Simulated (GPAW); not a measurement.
Some values are withheld and marked by numbers in brackets.

## Screening of a field by 1T-FeBrI monolayer

The cell holds 3 atoms: 1 I, 1 Fe and 1 Br. Cell: a = 3.902 Å, b = 3.902 Å, c = 19.096 Å, α = 90.0°, β = 90.0°, γ = 120.0°. Vacuum lies along c.

```xyz
3
Lattice="3.9018 0.0000 0.0000 -1.9509 3.3790 0.0000 0.0000 0.0000 19.0956" Properties=species:S:1:pos:R:3
I     1.9509    1.1263    8.0000
Fe    0.0000    0.0000    9.6742
Br    0.0000    2.2527   11.0956
```

```yaml
method: GPAW, PAW setups; slab in vacuum (and 2 further levels or steps)
program: GPAW 26.7.0
settings_of_one_run: mode pw, cutoff 400 eV, PBE, k mesh (9, 9), fermi-dirac smearing, smearing width 0.05 eV, nbands 160, dipole on, probe 5.8 Å, vac 8 Å, collinear spin, starting moments 0 4 0 μB
cost: 10 runs, 31 min in all on 1 thread of Arm Neoverse V2, shared host (the runs of this entry)
notes: The relaxation of atoms and cell ran in a fully periodic cell without the dipole layer, so the atoms of this polar layer felt a small spurious field. One magnetic start was tried; another order may lie lower. The layer’s cell and atoms come from the relaxation; spin-orbit coupling and temperature are left out.
work_function_upper_and_lower_face: 5.235 and 4.856 eV
dipole_along_the_normal: -0.0277 e Å
induced_dipole_per_field: [1]
out_of_plane_polarisability_per_area_alpha_eps_0_a: 5.00 Å
```

Fill in the bracketed values.

[1] induced dipole per field (1T-FeBrI monolayer): 0.365 e Å per V/Å. The field induces 0.365 e Å per V/Å, a polarisable thickness α/(ε0 A) of 5.00 Å beside 3.10 Å between the outermost nuclei. A perfect conductor would give the distance between its two image planes; a dielectric of thickness t gives t(1 - 1/ε).

[Logs are printed without paths, hosts, clocks, repeated set-up lines and the standing remarks that a program may print on its own settings, such as how far it seeks lower states.]

[Hosts, paths, dates, database ids (printed as entryN), source tags and the programs' standing remarks are cut or masked in the printed files.]
